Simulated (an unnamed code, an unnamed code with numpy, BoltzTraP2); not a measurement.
# Carriers in KScS2 (invented, chalcopyrite type), part 3 of 4

Aim: where do the bands of KScS2 (invented, chalcopyrite type) have their extrema, how heavy are electrons and holes, and what Seebeck coefficient follows?

unnamed code; DFT PBEsol, scalar-relativistic, plane waves, PAW.

So far, gap on the ground-state mesh (eV): step 2 (a first look on a coarse mesh) 1.79; step 3 (rough relaxation) 3.00; step 4 (relaxation) 3.06; step 5 (tight relaxation) 3.06. The relaxed cell has a = 7.037, c = 9.256 Å (conventional setting).

**7. Locating the extrema**

An extremum need not lie on a mesh point. Small steps around each candidate give slope and curvature, and a Newton step moves towards the true extremum.

File input.yaml:

```yaml
crystal:
  lattice:
    - [-3.5186842265, 3.5186842265, 4.6277997489]
    - [3.5186842265, -3.5186842265, 4.6277997489]
    - [3.5186842265, 3.5186842265, -4.6277997489]
  atoms:
    - { symbol: K, position: [0.0, 0.0, 0.0] }
    - { symbol: K, position: [0.75, 0.25, 0.5] }
    - { symbol: Sc, position: [0.5, 0.5, 0.0] }
    - { symbol: Sc, position: [0.25, 0.75, 0.5] }
    - { symbol: S, position: [0.375, 0.7957837319, 0.9207837319] }
    - { symbol: S, position: [0.875, 0.4542162681, 0.0792162681] }
    - { symbol: S, position: [0.2042162681, 0.125, 0.5792162681] }
    - { symbol: S, position: [0.5457837319, 0.625, 0.4207837319] }
kpoints:
  mp_grid: { grid: [6, 6, 6] }
hamiltonian:
  xc: pbesol
scf:
  occupations: { method: gaussian, width: 0.01 }
  n_extra_bands: 14
output:
  eigenvalues: true
  eigenstates:
    kpoints:
      - [0.4, -0.4, 0.4]
      - [0.368594275, -0.368594275, 0.431405725]
      - [0.431405725, -0.431405725, 0.431405725]
      - [0.441305044, -0.358694956, 0.358694956]
      - [0.4, -0.4, 0.444414402]
      - [0.355585598, -0.355585598, 0.4]
      - [0.406999876, -0.348585722, 0.393000124]
      - [0.348585722, -0.406999876, 0.451414278]
      [... 30 more points cut here ...]
checkpoint:
  read: start.run
  write: ck
  compress: false
  write_wavefunctions: false
  write_every: 100000
```

Run with:

```bash
$ dft run input.yaml --threads 4 --pin off --max-ram 9216MiB --backend cpu --events-out ev --progress --plain --runs-dir out
```

Numbers of over 12 decimals in the logs are rounded to 6 here.

The program printed:

```text
[...]
Crystal: 8 atoms, lattice volume = 229.190 Å³
Basis set: ecut = 420 eV, 4483 PW (Γ)
Bands: 46, of which v1, the nominal top of the filled ones, is band 32 counted from 1 (31 counted from 0)
Symmetry: 8 space group operations
[...]
k-points: 30 of 216 (time reversal used)
[...]
SCF iter   3: F=-10807.213913 eV  HF=-10807.213913 eV  |F-HF|=5.82e-11  |Δ(HF+E_count)|=  1.09e-10  Δρ=3.06e-7  dr2=2.25e-10  ethr=1.30e-12  ⟨swp⟩=1.0  Hψ=2880  notcnv=0
SCF 1 converged in 3 iterations: F = -10807.213913 eV  dr2 = 2.25e-10
[...]
SCF converged after 3 iterations
Free energy (F): -10807.213913 eV
[...]
Internal energy: -10807.213913 eV  (E = F + TS)
E sigma→0 (E₀):  -10807.213913 eV
Fermi energy:    4.614229 eV
[...]
--- Band table (eV; the first three rows and the last of 30) ---
  k-point 0: bands = [... 28 lower, 2.3588, 2.5059, 2.9503, 2.9503, 6.1444, 6.2159, 6.5295, 6.5295, ... 10 higher]
  k-point 1: bands = [... 28 lower, 2.3512, 2.6010, 2.8625, 2.9721, 6.2066, 6.2815, 6.4689, 6.4705, ... 10 higher]
  k-point 2: bands = [... 28 lower, 2.4730, 2.7298, 2.7792, 2.8896, 6.3386, 6.3547, 6.5139, 6.6641, ... 10 higher]
  k-point 29: bands = [... 28 lower, 2.6512, 2.6512, 3.0840, 3.0840, 6.3857, 6.3857, 6.6669, 6.6669, ... 10 higher]
```

It took 12 s on 4 threads of Arm Neoverse V2, shared host; peak memory 0.65 GiB.

**8. Locating the extrema**

input.yaml, the sections that differ from step 7:

```yaml
output:
  eigenvalues: true
  eigenstates:
    kpoints:
      - [0.396684604, -0.396684604, 0.396684604]
      - [0.386216029, -0.386216029, 0.407153179]
      - [0.407153179, -0.407153179, 0.407153179]
      - [0.410452952, -0.382916256, 0.382916256]
      - [0.396684604, -0.396684604, 0.411489405]
      - [0.381879803, -0.381879803, 0.396684604]
      - [0.399017896, -0.379546511, 0.394351312]
      - [0.379546511, -0.399017896, 0.413822697]
      [... 30 more points cut here ...]
# crystal, kpoints, hamiltonian, scf, checkpoint: as in step 7
```

The program printed:

```text
[...]
Crystal: 8 atoms, lattice volume = 229.190 Å³
Basis set: ecut = 420 eV, 4483 PW (Γ)
Bands: 46, of which v1, the nominal top of the filled ones, is band 32 counted from 1 (31 counted from 0)
Symmetry: 8 space group operations
[...]
k-points: 30 of 216 (time reversal used)
[...]
--- Band table (eV; the first three rows and the last of 30) ---
  k-point 0: bands = [... 28 lower, 2.3588, 2.5059, 2.9503, 2.9503, 6.1444, 6.2159, 6.5295, 6.5295, ... 10 higher]
  k-point 1: bands = [... 28 lower, 2.3512, 2.6010, 2.8625, 2.9721, 6.2066, 6.2815, 6.4689, 6.4705, ... 10 higher]
  k-point 2: bands = [... 28 lower, 2.4730, 2.7298, 2.7792, 2.8896, 6.3386, 6.3547, 6.5139, 6.6641, ... 10 higher]
  k-point 29: bands = [... 28 lower, 2.6512, 2.6512, 3.0840, 3.0840, 6.3857, 6.3857, 6.6669, 6.6669, ... 10 higher]
[key lines of the parts left out:]
SCF converged after 3 iterations
Free energy (F): -10807.213913 eV
Fermi energy:    4.614229 eV
```

Elapsed: 12 s, on 4 threads; peak memory 0.66 GiB; 49 s of CPU time.

**9. Effective masses**

Central differences along 13 directions give the curvature at each extremum. Two step lengths are used, which the caption names.

input.yaml, the sections that differ from step 8:

```yaml
output:
  eigenvalues: true
  eigenstates:
    kpoints:
      - [0.0, 0.0, 0.0]
      - [-0.004480128, 0.004480128, 0.004480128]
      - [0.004480128, -0.004480128, 0.004480128]
      - [0.005892298, 0.005892298, -0.005892298]
      - [0.0, 0.0, 0.006335858]
      - [-0.006335858, 0.006335858, 0.0]
      - [0.000998555, 0.007334412, -0.000998555]
      - [-0.007334412, -0.000998555, 0.007334412]
      [... 204 more points cut here ...]
# crystal, kpoints, hamiltonian, scf, checkpoint: as in step 8
```

The program printed:

```text
[...]
Crystal: 8 atoms, lattice volume = 229.190 Å³
Basis set: ecut = 420 eV, 4483 PW (Γ)
Bands: 46, of which v1, the nominal top of the filled ones, is band 32 counted from 1 (31 counted from 0)
Symmetry: 8 space group operations
[...]
k-points: 30 of 216 (time reversal used)
[...]
SCF iter   3: F=-10807.213913 eV  HF=-10807.213913 eV  |F-HF|=5.82e-11  |Δ(HF+E_count)|=  1.09e-10  Δρ=3.06e-7  dr2=2.25e-10  ethr=1.30e-12  ⟨swp⟩=1.0  Hψ=2880  notcnv=0
SCF 1 converged in 3 iterations: F = -10807.213913 eV  dr2 = 2.25e-10
[...]
SCF converged after 3 iterations
Free energy (F): -10807.213913 eV
[...]
Internal energy: -10807.213913 eV  (E = F + TS)
E sigma→0 (E₀):  -10807.213913 eV
Fermi energy:    4.614229 eV
[...]
--- Band table (eV; the first three rows and the last of 30) ---
  k-point 0: bands = [... 28 lower, 2.3588, 2.5059, 2.9503, 2.9503, 6.1444, 6.2159, 6.5295, 6.5295, ... 10 higher]
  k-point 1: bands = [... 28 lower, 2.3512, 2.6010, 2.8625, 2.9721, 6.2066, 6.2815, 6.4689, 6.4705, ... 10 higher]
  k-point 2: bands = [... 28 lower, 2.4730, 2.7298, 2.7792, 2.8896, 6.3386, 6.3547, 6.5139, 6.6641, ... 10 higher]
  k-point 29: bands = [... 28 lower, 2.6512, 2.6512, 3.0840, 3.0840, 6.3857, 6.3857, 6.6669, 6.6669, ... 10 higher]
```

It took 46 s on 4 threads; peak memory 1.3 GiB; 3.1 min of CPU time.

Numbers from this step:

| Item | Value |
| --- | --- |
| gap | 3.055 eV |
| least direct gap at the extrema | 3.194 eV |

Principal masses from central differences at 0.008 and 0.03 1/Å; none where several bands meet, where no mass tensor could be fitted or where the gap at the point is too small for a parabola; further search points (duplicates, points on the flank of a listed extremum, points without a mass tensor) are left out. Band extrema:

| band | point | k1 | k2 | k3 | valleys in the zone | degeneracy | E - E_VBM (eV) | direct gap there (eV) | m1 (m_e) | m2 (m_e) | m3 (m_e) | DOS mass of one valley (m_e) | conductivity mass (m_e) | non-parabolicity (1/eV) |
| --- | --- | --- | --- | --- | --- | --- | --- | --- | --- | --- | --- | --- | --- | --- |
| conduction | Γ | 0 | 0 | 0 | 1 | 1 | 3.055 | 3.194 | 1.93 | 2.55 | 2.55 | 2.32 | 2.3 | - |
| conduction | N | 0 | -0.5 | 0 | 4 | 1 | 3.124 | 3.293 | 1.32 | 1.73 | 3.83 | 2.06 | 1.88 | - |
| valence | S_0 | 0.3958 | -0.3958 | 0.3958 | 4 | 1 | 0 | 3.262 | 0.94 | 2.46 | 6.99 | 2.53 | 1.86 | - |

Cartesian directions of the cell. Directional masses, by row:

| band | point | branch from the edge | offset from the edge (eV) | m along 100 (m_e) | m along 010 (m_e) | m along 001 (m_e) | m along 110 (m_e) | m along 101 (m_e) | m along 011 (m_e) | m along 111 (m_e) |
| --- | --- | --- | --- | --- | --- | --- | --- | --- | --- | --- |
| conduction | Γ | 1 | 0 | 2.56 | 2.56 | 1.93 | 2.55 | 2.19 | 2.19 | 2.3 |
| conduction | Γ | 2 | 0.0715 | 2.28 | 2.28 | 3.5 | 2.28 | 2.76 | 2.76 | 2.57 |
| conduction | N | 1 | 0 | 2.02 | 1.73 | 1.9 | 1.87 | 3.84 | 1.81 | 2.73 |
| valence | S_0 | 1 | 0 | 0.94 | 7.03 | 2.46 | 1.66 | 1.36 | 3.64 | 1.86 |

The band alignment (eV, zero at the valence-band maximum):

|  | energy (eV) |
| --- | --- |
| conduction Γ | 3.06 |
| conduction Γ | 3.13 |
| conduction N | 3.12 |
| valence S_0 | 0.00 |
| valence general | -0.11 |
| valence general | -0.21 |

The refined gap is 3.055 eV, 6 meV under the value on the ground-state mesh, which misses an extremum.

**10. Boltzmann transport at constant relaxation time**

The bands are interpolated by star functions and summed on a fine mesh. With rigid bands and one relaxation time τ, the Seebeck coefficient is free of τ and the conductivities scale with it.

This step: DFT PBEsol, scalar-relativistic, plane waves, PAW (unnamed code with numpy post-processing).

Numbers from this step:

| Item | Value |
| --- | --- |
| hole density-of-states mass at 300 K | 6.43 m_e, all valleys |
| electron density-of-states mass at 300 K | 3.19 m_e, all valleys; rough where light |
| gap used | 3.055 eV |

Rigid bands, constant relaxation time; rows that the mesh does not resolve are left out; y agrees with x. Transport, by row, the first 40 of 48 rows:

| T (K) | doping (cm^-3, + holes) | mu - E_VBM (eV) | S x (uV/K) | S z (uV/K) | sigma/tau x (1/(Ω m s)) | sigma/tau z (1/(Ω m s)) | kappa_e/tau x (W/(m K s)) | kappa_e/tau z (W/(m K s)) | S² sigma/tau x (W/(m K² s)) | S² sigma/tau z (W/(m K² s)) | R_H, B along z (cm³/C) | Lorenz number (1e-8 V²/K²) | conductivity mass (m_e) | minority/majority carriers | mean S with tau ~ 1/DOS (uV/K) |
| --- | --- | --- | --- | --- | --- | --- | --- | --- | --- | --- | --- | --- | --- | --- | --- |
| 300 | -1.00e21 | 3.128 | -150.7 | -126.2 | 7.12e18 | 6.91e18 | 3.93e13 | 3.53e13 | 1.62e11 | 1.10e11 | -0.00547 | 1.8 | 4 | 1.10e-53 | -33.3 |
| 300 | -3.00e20 | 3.084 | -224.1 | -196.2 | 2.38e18 | 2.58e18 | 1.52e13 | 1.45e13 | 1.19e11 | 9.94e10 | -0.0199 | 2.04 | 3.46 | 2.10e-52 | -93.6 |
| 300 | -1.00e20 | 3.05 | -300.2 | -272.1 | 8.28e17 | 9.45e17 | 5.65e12 | 5.51e12 | 7.46e10 | 7.00e10 | -0.0607 | 2.15 | 3.25 | 2.40e-51 | -173 |
| 300 | -3.00e19 | 3.016 | -395.4 | -367.4 | 2.53e17 | 2.95e17 | 1.76e12 | 1.73e12 | 3.95e10 | 3.98e10 | -0.204 | 2.19 | 3.17 | 3.00e-50 | -270.6 |
| 300 | -1.00e19 | 2.986 | -487.3 | -459.4 | 8.48e16 | 9.95e16 | 5.95e11 | 5.85e11 | 2.01e10 | 2.10e10 | -0.612 | 2.2 | 3.14 | 2.80e-49 | -363.4 |
| 300 | -3.00e18 | 2.955 | -590.1 | -562.2 | 2.55e16 | 3.00e16 | 1.79e11 | 1.76e11 | 8.87e9 | 9.47e9 | -2.04 | 2.2 | 3.13 | 3.10e-48 | -466.4 |
| 300 | -1.00e18 | 2.926 | -684.5 | -656.6 | 8.50e15 | 1.00e16 | 5.98e10 | 5.88e10 | 3.98e9 | 4.31e9 | -6.13 | 2.2 | 3.13 | 2.80e-47 | -560.9 |
| 300 | -1.00e17 | 2.867 | -882.8 | -854.9 | 8.50e14 | 1.00e15 | 5.98e9 | 5.89e9 | 6.63e8 | 7.31e8 | -61.3 | 2.2 | 3.13 | 2.80e-45 | -759.2 |
| 300 | 1.00e17 | 0.215 | 907.5 | 886.9 | 1.27e15 | 8.16e14 | 6.21e9 | 2.83e9 | 1.05e9 | 6.42e8 | 27.8 | 1.51 | 2.52 | 2.80e-45 | 853.4 |
| 300 | 1.00e18 | 0.1554 | 709.1 | 688.5 | 1.27e16 | 8.16e15 | 6.21e10 | 2.83e10 | 6.39e9 | 3.87e9 | 2.78 | 1.51 | 2.52 | 2.80e-47 | 655 |
| 300 | 3.00e18 | 0.127 | 614.5 | 593.8 | 3.81e16 | 2.45e16 | 1.86e11 | 8.48e10 | 1.44e10 | 8.63e9 | 0.927 | 1.51 | 2.52 | 3.10e-48 | 560.4 |
| 300 | 1.00e19 | 0.0957 | 510.9 | 490.1 | 1.27e17 | 8.14e16 | 6.21e11 | 2.83e11 | 3.31e10 | 1.96e10 | 0.278 | 1.52 | 2.52 | 2.80e-49 | 456.8 |
| 300 | 3.00e19 | 0.0669 | 416.7 | 395.7 | 3.79e17 | 2.43e17 | 1.86e12 | 8.47e11 | 6.59e10 | 3.80e10 | 0.0929 | 1.52 | 2.53 | 3.00e-50 | 362.4 |
| 300 | 1.00e20 | 0.0342 | 314.8 | 292.7 | 1.25e18 | 7.94e17 | 6.21e12 | 2.81e12 | 1.24e11 | 6.81e10 | 0.028 | 1.54 | 2.57 | 2.60e-51 | 259.8 |
| 300 | 3.00e20 | 0.0014 | 225.3 | 200.7 | 3.62e18 | 2.25e18 | 1.86e13 | 8.29e12 | 1.84e11 | 9.07e10 | 0.00952 | 1.59 | 2.67 | 2.40e-52 | 168.5 |
| 300 | 1.00e21 | -0.0436 | 138.5 | 107 | 1.09e19 | 6.16e18 | 5.93e13 | 2.45e13 | 2.08e11 | 7.05e10 | 0.00306 | 1.71 | 3.03 | 1.30e-53 | 76.7 |
| 600 | -1.00e21 | 3.077 | -221.5 | -196.4 | 5.15e18 | 4.45e18 | 4.13e13 | 3.32e13 | 2.53e11 | 1.72e11 | -0.0036 | 1.31 | 5.73 | 1.80e-26 | -123.6 |
| 600 | -3.00e20 | 3.008 | -318.5 | -291.7 | 1.65e18 | 1.49e18 | 1.34e13 | 1.11e13 | 1.67e11 | 1.27e11 | -0.0144 | 1.32 | 5.29 | 2.30e-25 | -210.1 |
| 600 | -1.00e20 | 2.949 | -410.6 | -383.2 | 5.62e17 | 5.17e17 | 4.61e12 | 3.83e12 | 9.47e10 | 7.59e10 | -0.0452 | 1.33 | 5.16 | 2.20e-24 | -299.4 |
| 600 | -3.00e19 | 2.886 | -513.3 | -485.7 | 1.70e17 | 1.57e17 | 1.40e12 | 1.17e12 | 4.47e10 | 3.71e10 | -0.153 | 1.33 | 5.11 | 2.50e-23 | -401.2 |
| 600 | -1.00e19 | 2.829 | -607.7 | -580 | 5.67e16 | 5.26e16 | 4.68e11 | 3.90e11 | 2.09e10 | 1.77e10 | -0.461 | 1.33 | 5.09 | 2.20e-22 | -495.3 |
| 600 | -3.00e18 | 2.767 | -711.4 | -683.6 | 1.70e16 | 1.58e16 | 1.41e11 | 1.17e11 | 8.62e9 | 7.39e9 | -1.54 | 1.33 | 5.09 | 2.50e-21 | -598.8 |
| 600 | -1.00e18 | 2.71 | -806 | -778.2 | 5.68e15 | 5.27e15 | 4.69e10 | 3.91e10 | 3.69e9 | 3.19e9 | -4.62 | 1.33 | 5.08 | 2.20e-20 | -693.4 |
| 600 | -1.00e17 | 2.591 | -1004 | -976.6 | 5.68e14 | 5.27e14 | 4.69e9 | 3.91e9 | 5.73e8 | 5.03e8 | -46.2 | 1.33 | 5.08 | 2.20e-18 | -891.8 |
| 600 | 1.00e17 | 0.4892 | 990.1 | 953.9 | 9.00e14 | 4.52e14 | 5.85e9 | 2.12e9 | 8.82e8 | 4.11e8 | 30.3 | 1.02 | 3.76 | 2.20e-18 | 936.7 |
| 600 | 1.00e18 | 0.3702 | 791.7 | 755.5 | 9.00e15 | 4.52e15 | 5.85e10 | 2.12e10 | 5.64e9 | 2.58e9 | 3.03 | 1.02 | 3.76 | 2.20e-20 | 738.3 |
| 600 | 3.00e18 | 0.3133 | 697.1 | 660.8 | 2.70e16 | 1.35e16 | 1.76e11 | 6.37e10 | 1.31e10 | 5.91e9 | 1.01 | 1.02 | 3.76 | 2.50e-21 | 643.6 |
| 600 | 1.00e19 | 0.251 | 593.4 | 557.1 | 8.99e16 | 4.51e16 | 5.85e11 | 2.12e11 | 3.16e10 | 1.40e10 | 0.303 | 1.02 | 3.76 | 2.20e-22 | 539.9 |
| 600 | 3.00e19 | 0.1939 | 498.8 | 462.5 | 2.69e17 | 1.35e17 | 1.75e12 | 6.36e11 | 6.69e10 | 2.88e10 | 0.101 | 1.03 | 3.77 | 2.50e-23 | 445.4 |
| 600 | 1.00e20 | 0.1308 | 395.5 | 358.9 | 8.91e17 | 4.43e17 | 5.80e12 | 2.11e12 | 1.39e11 | 5.70e10 | 0.0302 | 1.03 | 3.8 | 2.20e-24 | 342.2 |
| 600 | 3.00e20 | 0.0715 | 302 | 264.8 | 2.62e18 | 1.28e18 | 1.71e13 | 6.22e12 | 2.39e11 | 8.95e10 | 0.0101 | 1.03 | 3.89 | 2.30e-25 | 249.1 |
| 600 | 1.00e21 | 8.00e-4 | 201.9 | 162.7 | 8.17e18 | 3.72e18 | 5.36e13 | 1.97e13 | 3.33e11 | 9.84e10 | 0.00298 | 1.05 | 4.21 | 1.80e-26 | 151.4 |
| 900 | -1.00e21 | 3.013 | -261.6 | -238.9 | 4.09e18 | 3.25e18 | 4.50e13 | 3.11e13 | 2.80e11 | 1.85e11 | -0.00206 | 1.18 | 7.4 | 3.30e-17 | -191.2 |
| 900 | -3.00e20 | 2.913 | -363.1 | -339.6 | 1.28e18 | 1.04e18 | 1.38e13 | 9.68e12 | 1.69e11 | 1.20e11 | -0.00872 | 1.15 | 7.05 | 4.00e-16 | -285.2 |
| 900 | -1.00e20 | 2.827 | -457.1 | -433.3 | 4.31e17 | 3.54e17 | 4.63e12 | 3.27e12 | 9.01e10 | 6.64e10 | -0.0278 | 1.14 | 6.95 | 3.60e-15 | -376.9 |
| 900 | -3.00e19 | 2.733 | -560.5 | -536.7 | 1.30e17 | 1.07e17 | 1.39e12 | 9.85e11 | 4.08e10 | 3.08e10 | -0.0946 | 1.14 | 6.92 | 4.10e-14 | -479.6 |
| 900 | -1.00e19 | 2.647 | -655.1 | -631.3 | 4.34e16 | 3.57e16 | 4.64e11 | 3.29e11 | 1.86e10 | 1.42e10 | -0.285 | 1.14 | 6.91 | 3.70e-13 | -574 |
| 900 | -3.00e18 | 2.554 | -758.9 | -735 | 1.30e16 | 1.07e16 | 1.39e11 | 9.87e10 | 7.49e9 | 5.79e9 | -0.953 | 1.14 | 6.9 | 4.10e-12 | -677.7 |
| 900 | -1.00e18 | 2.469 | -853.5 | -829.6 | 4.34e15 | 3.57e15 | 4.64e10 | 3.29e10 | 3.16e9 | 2.46e9 | -2.86 | 1.14 | 6.9 | 3.70e-11 | -772.3 |
| 900 | -1.00e17 | 2.29 | -1052 | -1028 | 4.34e14 | 3.57e14 | 4.64e9 | 3.29e9 | 4.80e8 | 3.77e8 | -28.6 | 1.14 | 6.9 | 3.70e-9 | -970.7 |

Mean of the diagonal. The Seebeck coefficient by p-type doping:

| p-type doping (cm^-3) | 300 K (μV/K) | 600 K (μV/K) | 900 K (μV/K) |
| --- | --- | --- | --- |
| 1.0e17 | 901 | 978 | 1012 |
| 1.0e18 | 702 | 780 | 814 |
| 3.0e18 | 608 | 685 | 719 |
| 1.0e19 | 504 | 581 | 616 |
| 3.0e19 | 410 | 487 | 521 |
| 1.0e20 | 307 | 383 | 417 |
| 3.0e20 | 217 | 290 | 323 |
| 1.0e21 | 128 | 189 | 220 |

The density of states has structure finer than the step of the table below, so its rows give means over 0.2 eV, whole bins alone (the curve runs from -1.5 to 4.54 eV). Peaks (eV: height): -1.22: 19.0, -0.74: 17.6, -0.42: 27.0, -0.30: 15.5, -0.14: 18.3, 3.26: 24.5, 3.50: 16.3.

The density of states by energy, zero at the valence-band maximum; means over each step:

| energy (eV) | density of states (states/eV/cell) |
| --- | --- |
| -1.4 | 19.5 |
| -1.2 | 11.6 |
| -1.0 | 8.45 |
| -0.8 | 10.0 |
| -0.6 | 10.3 |
| -0.4 | 15.1 |
| -0.2 | 13.7 |
| 0.0 | 2.85 |
| 0.2 | 0 |
| 0.4 | 0 |
| 0.6 | 0 |
| 0.8 | 0 |
| 1.0 | 0 |
| 1.2 | 0 |
| 1.4 | 0 |
| 1.6 | 0 |
| 1.8 | 0 |
| 2.0 | 0 |
| 2.2 | 0 |
| 2.4 | 0 |
| 2.6 | 0 |
| 2.8 | 0 |
| 3.0 | 0.217 |
| 3.2 | 14.2 |
| 3.4 | 13.4 |
| 3.6 | 12.3 |
| 3.8 | 5.11 |
| 4.0 | 9.15 |
| 4.2 | 6.98 |
| 4.4 | 6.59 |

Settings: bands on 10×10×10 points, 657 star functions (5 a point), sums on 60×60×70; no shift of the gap.

The thermal density-of-states mass of electrons, 3.2 mₑ, differs from 2.3 mₑ from the curvature and the valley count: further valleys within a few kT add their states.

[end of part 3 of 4]

[Launcher and loader lines and one remark on files are left out of these logs.]

[Logs are printed without paths, hosts, clocks, repeated set-up lines and the standing remarks that a program may print on its own settings, such as how far it seeks lower states.]

[Hosts, paths, dates, database ids (printed as entryN), source tags and the programs' standing remarks are cut or masked in the printed files.]
